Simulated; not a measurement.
## Quasiparticle gap of Ge2MoN4 (MoSi2N4-type monolayer)

Wanted: the fundamental gap of Ge2MoN4 (MoSi2N4-type monolayer) with a many-body correction, and what it costs.

Method: LDA, then G0W0 on it, plane waves, PAW.

## (1) The structure

The cell holds 7 atoms: 1 Mo, 4 N and 2 Ge. Cell: a = 2.974 Å, b = 2.974 Å, c = 37.700 Å, α = 90.0°, β = 90.0°, γ = 120.0°. Vacuum lies along c.

The structure was relaxed with LDA. The runs that relaxed it are not among those shown. The Coulomb interaction is cut off across the vacuum.

## (2) The LDA band structure

The cheap functional maps the bands first; the places of the edges decide which points the dearer methods must see.

This step: DFT, LDA, plane waves, PAW; PAW set soft_1.

Contents of input.yaml:

```yaml
crystal:
  lattice:
    - [2.9743497379, 0.0, 0.0]
    - [-1.4871748689, 2.5758624327, 0.0]
    - [0.0, 0.0, 37.7]
  atoms:
    - { symbol: Mo, position: [0.0, 0.0, 0.5] }
    - { symbol: "N", position: [0.3333333333, 0.6666666667, 0.5317146755] }
    - { symbol: "N", position: [0.3333333333, 0.6666666667, 0.4682853245] }
    - { symbol: Ge, position: [0.3333333333, 0.6666666667, 0.5806690192] }
    - { symbol: Ge, position: [0.3333333333, 0.6666666667, 0.4193309808] }
    - { symbol: "N", position: [0.6666666667, 0.3333333333, 0.5964224723] }
    - { symbol: "N", position: [0.6666666667, 0.3333333333, 0.4035775277] }
  periodic: [true, true, false]
kpoints:
  mp_grid: { grid: [9, 9, 1] }
  band_path:
    path:
      - [0, 0, 0]
      - [0.5, 0, 0]
      - [0.3333333333333, 0.3333333333333, 0]
      - [0, 0, 0]
    npoints: 10
hamiltonian:
  xc: lda
  pseudopotentials: { kind: paw, paw: { folder: soft_1 }, xc_functional: pbe }
scf:
  occupations: { method: fermi_dirac, width: 0.02 }
  n_extra_bands: 6
output:
  eigenvalues: true
  write_density: true
  write_potential: true
  elf: true
  volumetric_format: npy
```

On the command line:

```console
$ dft run input.yaml --threads 4 --pin off --max-ram 17510MiB --backend cpu --events-out ev --progress --plain --runs-dir out
```

Numbers of over 12 decimals in the logs are rounded to 6 here.

The log of the run:

```text
scf.n_extra_bands = 6 over 31 filled bands (N_el = 62.0): the run solves 37 bands
Engine: dft, aarch64-unknown-linux-gnu
Pseudopotentials: kind: paw
Pseudopotential: Mo, paw, valence charge 14, recommended cutoff 420 eV (normal), soft_1/Mo.paw
Pseudopotential: N, paw, valence charge 5, recommended cutoff 420 eV (normal), soft_1/N.paw
Pseudopotential: Ge, paw, valence charge 14, recommended cutoff 420 eV (normal), soft_1/Ge.paw
Functional definition: SPW92
  exchange = slater_x
  correlation = pw_c
Crystal: 7 atoms, lattice volume = 288.839 Å³
Basis set: ecut = 420 eV, 5513 PW (Γ)
Bands: 37, of which v1, the nominal top of the filled ones, is band 31 counted from 1 (30 counted from 0)
Symmetry: 12 space group operations
Space group: P-6m2 (ITA 187), of the structure as read, at distance tolerance 6.6e-5 Å
k-points: 12 of 81 (time reversal used)
Non-local potential: Mo, projectors of the file, l = 0: 3, l = 1: 2, l = 2: 2, l = 3: 1
Non-local potential: N, projectors of the file, l = 0: 2, l = 1: 2, l = 2: 1
Non-local potential: Ge, projectors of the file, l = 0: 2, l = 1: 2, l = 2: 3, l = 3: 1
PAW form: soft (Blöchl's): semilocal exchange-correlation on the pseudo side does not see the compensation charge
PAW frozen core: Mo, regenerated for the run's functional, and the local potential with it (the file was generated under x = pbe(κ = 0.804, μ = 0.219515), c = pbe(β = 0.066725))
PAW frozen core: N, regenerated for the run's functional, and the local potential with it (the file was generated under x = pbe(κ = 0.804, μ = 0.219515), c = pbe(β = 0.066725))
PAW frozen core: Ge, regenerated for the run's functional, and the local potential with it (the file was generated under x = pbe(κ = 0.804, μ = 0.219515), c = pbe(β = 0.066725))
PAW one-centre angular grid: Mo, 590 points (default); XC on 64 Gauss nodes
PAW one-centre angular grid: N, 110 points (default); XC on 64 Gauss nodes
PAW one-centre angular grid: Ge, 590 points (default); XC on 64 Gauss nodes
Initial density: superposition of atomic densities (neutral atoms: chi_scale 0, normalization atom)
Initial wavefunctions: pseudopotential atomic-orbital guess
Functional: x = slater, c = lda
SCF iter   1: F=—  HF=-14781.401486 eV  |F-HF|=—  |Δ(HF+E_count)|=         —  Δρ=9.97e-2  dr2=3.37e1  ethr=3.10e-3  ⟨swp⟩=13.2  Hψ=3016  notcnv=0
preconditioner: auto → Resta (q_TF=auto, 2.111 Å⁻¹)  ε∞=1.8  [insulator: Δε(μ)=1.239 eV  Ē_g=18.149 eV  σ=0.020 eV  W_gap=1.00  n_scr=24 (ndim 8)  ℏωp=16.1 eV  f_vac=0.716  D(μ)=0.00/eV (n_scr^D=0)  ε∞_Penn≈1.8  vacuum switching on, ρ_ref=2.4e-2 e/Å³]
SCF iter   2: F=—  HF=-14775.522619 eV  |F-HF|=—  |Δ(HF+E_count)|=    5.88e0  Δρ=6.89e-2  dr2=2.15e1  ethr=3.10e-3  ⟨swp⟩=5.7  Hψ=1529  notcnv=0  defer=23
preconditioner: auto → LDOS  [insulator: Δε(μ)=0.187 eV  Ē_g=16.779 eV  σ=0.020 eV  W_gap=0.83  n_scr=24 (ndim 8)  ℏωp=16.1 eV  f_vac=0.721  D(μ)=1.03/eV (n_scr^D=8)  ε∞_Penn≈1.9  β→1.0]
SCF iter   3: F=—  HF=-14772.586532 eV  |F-HF|=—  |Δ(HF+E_count)|=    2.94e0  Δρ=1.57e-2  dr2=7.32e-1  ethr=3.10e-3  ⟨swp⟩=4.8  Hψ=1260  notcnv=0  defer=17
SCF iter   4: F=—  HF=-14772.573494 eV  |F-HF|=—  |Δ(HF+E_count)|=   1.30e-2  Δρ=1.20e-2  dr2=8.74e-1  ethr=1.18e-3  ⟨swp⟩=4.7  Hψ=1152  notcnv=0  defer=17
SCF iter   5: F=—  HF=-14772.446066 eV  |F-HF|=—  |Δ(HF+E_count)|=   1.27e-1  Δρ=4.82e-3  dr2=2.36e-1  ethr=1.18e-3  ⟨swp⟩=4.8  Hψ=916  notcnv=0  defer=18
SCF iter   6: F=—  HF=-14772.411682 eV  |F-HF|=—  |Δ(HF+E_count)|=   3.44e-2  Δρ=1.75e-3  dr2=3.29e-2  ethr=3.81e-4  ⟨swp⟩=3.8  Hψ=785  notcnv=0  defer=19
SCF iter   7: F=—  HF=-14772.407780 eV  |F-HF|=—  |Δ(HF+E_count)|=   3.90e-3  Δρ=4.73e-4  dr2=6.63e-4  ethr=5.30e-5  ⟨swp⟩=4.8  Hψ=940  notcnv=0  defer=19
SCF iter   8: F=—  HF=-14772.408015 eV  |F-HF|=—  |Δ(HF+E_count)|=   2.34e-4  Δρ=1.79e-4  dr2=1.05e-4  ethr=1.07e-6  ⟨swp⟩=3.6  Hψ=1091  notcnv=0  defer=19
SCF iter   9: F=—  HF=-14772.408004 eV  |F-HF|=—  |Δ(HF+E_count)|=   1.07e-5  Δρ=8.36e-5  dr2=2.84e-5  ethr=1.70e-7  ⟨swp⟩=3.8  Hψ=1102  notcnv=0  defer=19
SCF iter  10: F=—  HF=-14772.408143 eV  |F-HF|=—  |Δ(HF+E_count)|=   1.39e-4  Δρ=2.03e-5  dr2=1.89e-6  ethr=4.59e-8  ⟨swp⟩=2.8  Hψ=893  notcnv=0  defer=19
SCF iter  11: F=-14772.408143 eV  HF=-14772.408143 eV  |F-HF|=3.61e-8  |Δ(HF+E_count)|=   1.08e-7  Δρ=4.99e-6  dr2=7.16e-8  ethr=1.61e-10  ⟨swp⟩=16.8  Hψ=2888  notcnv=0
SCF 1 converged in 11 iterations: F = -14772.408143 eV  dr2 = 7.16e-8
  greatest PAW one-centre occupation: 0.999 electrons in one spin orbital (limit 2), on the Ge atom at site 4 (counted from 0), in its partial waves of l = 2
NSCF: frozen V_eff on 31 k-points
WARN: The output density's exchange-correlation potential varies sharply where the density is thin. Do not read a vacuum level from v_tot or v_xc, or from such a field of the output density. On a cell that repeats whose density bears no net charge and no dipole along the vacuum's axis use v_es (v_loc + v_h of the components); under efield.dipole_correction with no amplitude use v_es + v_field, which holds any externa [...]
SCF converged after 11 iterations
Free energy (F): -14772.408143 eV
Harris-Foulkes:  -14772.408143 eV  (|F-HF|=3.61e-8)
Internal energy: -14772.408143 eV  (E = F + TS)
E sigma→0 (E₀):  -14772.408143 eV
Fermi energy:    -5.206498 eV
--- Per-component energies (eV) ---
  E_band       = -1456.204482
  E_kinetic    = 1126.408261
  E_local      = -297718.050107  (includes V_loc(G=0)·N_el)
  E_nonlocal   = 750.889148
  E_hartree    = 147945.856631
  E_xc         = -552.337600
  E_vxc        = -649.525221  (∫ρ·V_xc dr)
  E_paw        = -7455.474978  (= ΣΔE_a)
  E_vpaw       = -857.659868  (= ΣTr[D̂ρ^β])
  E_aug_tail   = 0.003548  (compensation charges beyond the density's cutoff)
  E_ewald      = 141125.687310
  E_core_change = 4.609645  (= ΣΔE_core)
  E_smearing   = -0.000000  (= −TS)
  E_closure    = 0.000000  (closes the sum)
  Σ components = -14772.408143   (vs F -14772.408143, Δ=0.00e0)
--- Band table (eV; the first three rows and the last of 12) ---
  k-point 0: bands = [... 27 lower, -8.5023, -8.5023, -7.7114, -5.7120, -3.3876, -3.3225, -2.9656, -2.9656, ... 2 higher]
  k-point 1: bands = [... 27 lower, -8.8115, -8.7065, -7.5370, -5.8225, -3.6103, -3.2837, -2.9674, -2.6342, ... 2 higher]
  k-point 2: bands = [... 27 lower, -9.1534, -9.0869, -7.7108, -6.5961, -3.4042, -3.1203, -3.0142, -1.9072, ... 2 higher]
  k-point 11: bands = [... 27 lower, -8.6922, -8.3733, -8.1519, -6.4251, -4.6876, -2.3215, -1.5596, -0.9734, ... 2 higher]
```

Elapsed: 19 s, on 4 threads of Arm Neoverse N1, shared host; peak memory 0.68 GiB; 74 s of CPU time.

The column dr2 measures how far the density is from self-consistency, as an energy; F and HF (Harris–Foulkes) agree once it is small.

This step gave:

```yaml
filled_bands: 31
gap: 1.010 eV
valence_top_at: k = (0.050, 0.000, 0.000)
conduction_bottom_at: K
least_direct_gap: 1.738 eV
cell_height: 37.70 Å
thickness_between_outer_atoms: 7.270 Å
ionisation_potential_top_face: 5.697 eV
electron_affinity_top_face: 4.687 eV
```

The gap is indirect, with the least direct gap 0.73 eV higher.

The electronic bands at the labelled points (eV, zero at the top of the highest nominally filled band):

```csv
point,band 28,band 29,band 30,band 31,band 32,band 33,band 34,band 35
Γ,-2.81,-2.81,-2.01,-0.01,2.31,2.37,2.73,2.73
halfway,-3.40,-3.32,-2.07,-1.08,2.34,2.54,2.77,3.91
M,-2.93,-2.38,-2.05,-1.12,2.33,2.53,2.58,2.95
halfway,-3.26,-2.66,-2.20,-1.05,1.75,3.10,3.37,4.32
K,-2.99,-2.68,-2.45,-0.73,1.01,3.38,4.14,4.72
halfway,-3.15,-2.97,-2.09,-1.29,2.40,2.59,2.87,4.27
Γ,-2.81,-2.81,-2.01,-0.01,2.31,2.37,2.73,2.73
```

Valence density in the ca plane at fractional y = 0.667, with atoms of N and Ge within 0.2 Å of it. It is the smooth field of the valence electrons, not physical close to the nuclei.

Ten steps, logarithmic in the rise over the least value, from '0' (0 e/Å³) to '9' (32 e/Å³), each cell a mean:
```
00000000000011211000011232110001122100000000
00000000000011211000011232110001122100000000
00000000000011221111122222221111221100000000
00000000000001354222332112343223542100000000
00000000000002698434553213454337973100000000
00000000000002698434553213454337983100000000
00000000000001355223442112343224642100000000
00000000000001221111222222221111221100000000
```
Columns run along c (16.0 Å, from fractional 0.27 to 0.70 of the cell), rows up along a (3.0 Å). Atoms in or near the plane, at fractional coordinates: N at (0.53, 0.33), N at (0.47, 0.33), Ge at (0.58, 0.33), Ge at (0.42, 0.33).

Electrostatic potential energy in the ca plane at fractional y = 0.667, with atoms of N and Ge within 0.2 Å of it. With pseudopotentials it is smooth inside the atoms' cores, unlike the true potential.

Ten even steps from '0' (-41 eV) to '9' (0 eV), each cell a mean:
```
99999999999999999999987788998752368999887789
99999999999999999999987788998752358999887789
99999999999999999999876567888765578888755679
99999999999999999999852225753477763357422358
99999999999999999998733433500058830015234337
99999999999999999998733433500058830015234337
99999999999999999999842224742377762257422258
99999999999999999999875457888775677888754678
```
Columns run along c (16.0 Å, from fractional 0.20 to 0.62 of the cell; values clipped at the 3rd and 97th percentile), rows up along a (3.0 Å). Atoms in or near the plane, at fractional coordinates: N at (0.53, 0.33), N at (0.47, 0.33), Ge at (0.58, 0.33), Ge at (0.42, 0.33).

## (3) G0W0 on the 6×6×1 mesh

Now the one-shot GW correction: screening in the RPA, then the self-energy of the levels asked for. This step takes PAW set soft_1 files.

This step: G0W0 on LDA, plane waves, PAW; PAW set soft_1.

input.yaml, the sections that differ from step 2:

```yaml
kpoints:
  mp_grid: { grid: [6, 6, 1] }
scf:
  occupations: { method: fixed }
  convergence: { dr2_threshold: 1.0e-10 }
gw:
  n_empty_bands: 343
  ecut_chi: 65.0
  qp_bands: [v2, c2]
  qp_kpoints: band_edges
  screening: { model: contour_deformation }
# crystal, hamiltonian: as in step 2
# output: removed
```

The log of the run:

```text
[...]
Crystal: 7 atoms, lattice volume = 288.839 Å³
Basis set: ecut = 420 eV, 5513 PW (Γ)
Bands: 38, of which v1, the nominal top of the filled ones, is band 31 counted from 1 (30 counted from 0)
Symmetry: 12 space group operations
[...]
k-points: 7 of 36 (time reversal used)
[...]
SCF iter   1: F=—  HF=-14781.402690 eV  |F-HF|=—  |Δ(HF+E_count)|=         —  Δρ=9.99e-2  dr2=3.38e1  ethr=3.10e-3  ⟨swp⟩=7.1  Hψ=1374  notcnv=0  defer=32
[...]
SCF iter  14: F=-14772.405742 eV  HF=-14772.405742 eV  |F-HF|=5.46e-11  |Δ(HF+E_count)|=  1.82e-10  Δρ=1.14e-7  dr2=3.92e-11  ethr=1.00e-12  ⟨swp⟩=21.3  Hψ=1385  notcnv=0
SCF 1 converged in 14 iterations: F = -14772.405742 eV  dr2 = 3.92e-11
[...]
NSCF: frozen V_eff on 7 k-points
G₀W₀ screening: q 1/7
[... further progress lines ...]
SCF converged after 14 iterations
Free energy (F): -14772.405742 eV
[...]
Internal energy: -14772.405742 eV  (E = F + TS)
E sigma→0 (E₀):  -14772.405742 eV
Fermi energy:    -5.717444 eV
[...]
--- Band table (eV; the first three rows and the last of 7) ---
  k-point 0: bands = [... 27 lower, -8.5054, -8.5054, -7.7135, -5.7174, -3.3894, -3.3231, -2.9721, -2.9721, ... 3 higher]
  k-point 1: bands = [... 27 lower, -8.9657, -8.9347, -7.5948, -6.1804, -3.5281, -3.1949, -3.0458, -2.2966, ... 3 higher]
  k-point 2: bands = [... 27 lower, -8.8914, -8.6200, -7.8289, -7.0097, -3.2603, -3.2141, -2.9301, -2.0709, ... 3 higher]
  k-point 6: bands = [... 27 lower, -8.6975, -8.3736, -8.1527, -6.4291, -4.6961, -2.3247, -1.5658, -0.9788, ... 3 higher]
--- G₀W₀: contour deformation, 7 samples at zero and on the imaginary axis and 2 off it, 36 q-points, 343 empty bands' worth ---
  eigenvalues of the whole cell's RPA ε∞ on this k-mesh (on a slab, of 1 + 4πα/V) = 1.2126, 3.5791, 3.5791; static W/v taken at q = 0 is 0.453069
  gw.qp_kpoints: band_edges: 6 of 7 stored k-points solved, in 1 pass; an edge of the gap read off the rows below is read off those points alone
    valence top: of the k-points left out ik 4 came nearest to being solved in a further pass, in band 31 (counted from 1, as in the quasiparticle table): it holds the edge there only if its correction is more favourable than any solved in that band by at least 1.280 eV; those differ by 0.232 eV
    conduction bottom: of the k-points left out ik 4 came nearest to being solved in a further pass, in band 32 (counted from 1, as in the quasiparticle table): it holds the edge there only if its correction is more favourable than any solved in that band by at least 1.270 eV; those differ by 0.239 eV
    ik  band        ε_KS         Σx   Σc(E_QP)       V_xc       Z   E_QP_lin       E_QP  E_QP is
     0    30     -7.7135   -21.3736     3.2039   -18.0931  0.7529    -7.7900    -7.7900  root
     0    31     -5.7174   -20.1943     0.7230   -19.9092  0.7503    -5.2825    -5.2795  root
     0    32     -3.3894   -12.9103    -3.9061   -18.0437  0.7672    -2.1053    -2.1622  root
     0    33     -3.3231   -12.3810    -4.0419   -17.7138  0.7746    -1.9650    -2.0322  root
     1    30     -7.5948   -21.9496     3.2973   -18.6341  0.7453    -7.6130    -7.6129  root
     1    31     -6.1804   -20.8403     1.3005   -19.8725  0.7417    -5.8499    -5.8478  root
     1    32     -3.5281   -13.7565    -3.9548   -18.8734  0.7558    -2.3149    -2.3661  root
     1    33     -3.1949   -13.8599    -4.6566   -19.7115  0.7524    -1.9421    -1.9999  root
     2    30     -7.8289   -21.8273     3.5065   -18.2067  0.7385    -7.9434    -7.9430  root
     2    31     -7.0097   -20.1803     1.5603   -18.8530  0.7354    -6.7780    -6.7767  root
     2    32     -3.2603   -15.1646    -4.2156   -20.5400  0.7392    -2.0387    -2.1005  root
     2    33     -3.2141   -16.2245    -4.5388   -21.9682  0.7321    -1.9445    -2.0092  root
     3    30     -7.7526   -21.7986     3.6608   -17.9664  0.7380    -7.9249    -7.9241  root
     3    31     -6.8183   -20.0094     1.5179   -18.6970  0.7431    -6.6139    -6.6128  root
     3    32     -3.3715   -10.3264    -4.3186   -15.6330  0.7817    -2.3479    -2.3835  root
     3    33     -3.1722   -16.9191    -4.8737   -23.0257  0.7278    -1.8684    -1.9394  root
     5    30     -7.9483   -21.8628     3.6560   -18.0444  0.7368    -8.1113    -8.1106  root
     5    31     -6.9367   -20.5628     1.3757   -19.5069  0.7375    -6.6189    -6.6169  root
     5    32     -3.7466   -16.9133    -3.9642   -22.0514  0.7314    -2.5178    -2.5727  root
     5    33     -2.6814   -16.1807    -4.9557   -22.3492  0.7245    -1.3930    -1.4687  root
     6    30     -8.1527   -21.3876     3.6389   -17.4428  0.7316    -8.4600    -8.4586  root
     6    31     -6.4291   -20.6598     0.8650   -20.2328  0.7449    -5.9944    -5.9912  root
     6    32     -4.6961   -17.0088    -3.1973   -21.3226  0.7395    -3.5444    -3.5797  root
     6    33     -2.3247   -15.6733    -5.0862   -21.9760  0.7262    -1.0280    -1.1083  root
```

Elapsed: 5.8 min, on 4 threads; peak memory 3.1 GiB; 22 min of CPU time.

This step gave:

* bands summed: 374
* plane waves in the screening matrix: 283
* q-points in the mesh: 36
* G0W0 gap on the mesh: 1.700 eV
* k of the valence top: 0, 0, 0
* k of the conduction bottom: 0.3333, 0.3333, 0
* starting gap on the mesh: 1.021 eV
* Z at the valence top: 0.7503
* Z at the conduction bottom: 0.7395
* least direct G0W0 gap on the computed points: 2.412 eV

The gap on the mesh goes from 1.02 eV to 1.70 eV, a correction of +0.68 eV. Between the two edge states, bare exchange in place of the xc potential would open the gap by 4.60 eV, and correlation takes back 3.92 eV.

Limits: finite bands, cutoff and mesh; coarse mesh for a sheet; no spin-orbit coupling. v1 is the top filled band, c1 the lowest empty one. The levels before and after the correction (eV, zero at the valence-band top of each column):

```csv
,conduction bottom,valence top
Kohn-Sham,1.02,0.00
G0W0,1.70,0.00
```

```csv
,level,occupation,energy (eV)
Kohn-Sham,Γ v2,2,-1.996
Kohn-Sham,Γ v1,2,0.000
Kohn-Sham,Γ c1,0,2.328
Kohn-Sham,Γ c2,0,2.394
Kohn-Sham,(0.333 0.333 0) v2,2,-2.435
Kohn-Sham,(0.333 0.333 0) v1,2,-0.712
Kohn-Sham,(0.333 0.333 0) c1,0,1.021
Kohn-Sham,(0.333 0.333 0) c2,0,3.393
G0W0,Γ v2,2,-2.511
G0W0,Γ v1,2,0.000
G0W0,Γ c1,0,3.117
G0W0,Γ c2,0,3.247
G0W0,(0.333 0.333 0) v2,2,-3.179
G0W0,(0.333 0.333 0) v1,2,-0.712
G0W0,(0.333 0.333 0) c1,0,1.700
G0W0,(0.333 0.333 0) c2,0,4.171
```

(Part 1 of 2 ends here.)

[Paths, hosts, dates, memory and timing lines, banners, echoed tables and standing remarks are left out of the program output.]

[Logs are printed without paths, hosts, clocks, repeated set-up lines and the standing remarks that a program may print on its own settings, such as how far it seeks lower states.]

[Runs of the session that timed out or met a known fault of the program may be left out.]

[Cells called generated may have been cut or substituted from an entry of the Crystallography Open Database or the Materials Project.]

[Hosts, paths, dates, database ids (printed as entryN), source tags and the programs' standing remarks are cut or masked in the printed files.]
